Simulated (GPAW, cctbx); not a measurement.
## NiSb: what bonding does to one electron reflection, worked out

NiSb, P6_3/mmc (no. 194), a = 3.9696 Å, b = 3.9696 Å, c = 5.1706 Å, α = 90.00°, β = 90.00°, γ = 120.00°.

```
atom  mult.    x    y    z
 Sb1      2  1/3  2/3  1/4
 Ni1      2    0    0    0
```

The structure was built from the NiAs structure type, with a starting volume within about 10 % of a database entry's, and then relaxed; it need not be the stable form.

A DFT run (GPAW, PBE, 450 eV, 7×7×5 k-points (along the axes of the calculation cell), Fermi–Dirac width 0.1 eV, spin-polarised) gives the static X-ray structure factor of 100 as 4.447 e for the conventional cell; superposed free atoms give 3.894 e. **Problem.** Find the Fourier component V of the crystal potential and the two-beam extinction distance at 120 kV in both cases.

**1. Geometry**

The cell volume is Ω = 70.56 Å³ and d(100) = 3.4378 Å, so g = 1/d = 0.2909 Å⁻¹.

**2. The nuclei**

Electrons feel nuclei as well as electrons, so the nuclear charges are summed with the same phases.

Phase sums Σ exp(2πi h·x), turned so that the total is real and positive: Sb -1.000, Ni +2.000. Then F_Z = 51 × (-1.000) + 28 × (+2.000) = 5.00 e. The electron term has the same sign for this reflection.

**3. Mott–Bethe**

Poisson's equation, term by term, gives V = (e/4πε₀)(F_Z − F)/(πΩg²), with e/4πε₀ = 14.3996 V Å.

The prefactor is 14.3996 × 3.4378²/(π × 70.56) = 0.76773 V per electron. Free atoms: (5.00 − 3.894) × 0.76773 = 0.849 V. Crystal: (5.00 − 4.447) × 0.76773 = 0.425 V. F changes by +14.20 % and V by -50.0 %: the same 0.55 e is measured against F_Z − F = 1.1 e in place of F = 3.9 e.

**4. Extinction distance**

In the two-beam case ξ = 1/(λU) with U = 2γm₀eV/h², that is ξ = 150.41 V Å²/(γλV).

At 120 kV, λ = 0.03349 Å and γ = 1.2348. Free atoms: ξ = 4282 Å. Crystal: ξ = 8564 Å. The thickness fringes go as sin²(πt/ξ), so the two patterns slip by a quarter of a period when t|1/ξ₁ − 1/ξ₀| = 1/4, at t ≈ 214 nm. Thermal motion, absorption and many-beam coupling, left out here, change a real pattern.

**5. Answer**

V(100) is 0.42 V against 0.85 V, and ξ is 8564 against 4282 Å. Limits: static atoms, two beams.

Measured cost of the runs behind these results (NiSb), on shared hosts:

| program | run | level | atoms | k-mesh | cutoff | hardware | wall time |
| --- | --- | --- | --- | --- | --- | --- | --- |
| GPAW | relaxation | PBE, spin-polarised | 4 | 6×6×4 | 570 eV | 4 MPI ranks of Arm Neoverse N1 | 5.5 min |
| GPAW | SCF and density | PBE, spin-polarised | 4 | 7×7×5 | 450 eV | 4 MPI ranks of Arm Neoverse N1 | 49 s |
| cctbx | structure factors | – | – | – | – | 1 thread of Arm Neoverse N1 | 0.46 s |

Each time is that of one step. Some steps read the files of earlier runs, which need not all be listed here.

[Outputs are excerpts: Python notices, other lines and further rows are left out; steps that failed or that the build refused (PBEsol, TPSS) are not shown.]

[Logs are printed without paths, hosts, clocks, repeated set-up lines and the standing remarks that a program may print on its own settings, such as how far it seeks lower states.]
